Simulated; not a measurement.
# Does disorder add resistance in series? Nb(100) layers with 75 % Au

Two lengths of the disordered region are known. What area resistance does the third give?

Set-up. Plane waves with PAW datasets at their recommended cutoffs (420 eV for most), Fermi-Dirac smearing; ballistic transmission by layer matching. The area resistance is RA = A (h/2e²)(1/T − 1/N), with T the zone-mean transmission per spin and N the lead's channels, both averaged over a few energies near the Fermi level; for magnets each spin is taken apart, with h/e², and the two conduct in parallel. Lateral cell 2x2, PBE, a fresh random draw for each length.

Results; the value marked ? is to be predicted:

```
length (Å)  channels N  RA (fΩ m²)
      6.61       10.92        1.31
      13.2       10.96        2.72
      19.8       10.96           ?
```

Worked fit:

Ohm's law makes RA linear in the length: the slope is (2.72 − 1.31)/(13.2 − 6.61) = 0.214 fΩ m² per Å, or 214 µΩ cm. Then 2.72 + 0.214 × 6.61. Predicted: 4.13 fΩ m².

What the run gave:

3.45 fΩ m², so the prediction is 20 % too high. The three lengths together give 162 µΩ cm. Single draws scatter; these runs don't part the causes of the miss, and leave the question open.

**Limits.** The scatterers repeat sideways with the small cell. The slope is a raw one; a model of isotropic scattering puts it 1.00 times the bulk value over these lengths. Atoms sit unrelaxed on the host's lattice, and the pair may not mix at random in practice. Spin-orbit coupling is left out, which matters for Au.

Measured cost of this study's runs, whether or not they are used above (SCF and transmission, PBE, k-mesh 4×4×1, cutoff 420 eV), all on 4 threads of Arm Neoverse V2, shared host:

| formula | atoms | wall time |
| --- | --- | --- |
| Nb11Au3 | 56 | 10 min |
| Nb2Au | 72 | 29 min |
| Nb13Au9 | 88 | 41 min |

[Logs are printed without paths, hosts, clocks, repeated set-up lines and the standing remarks that a program may print on its own settings, such as how far it seeks lower states.]
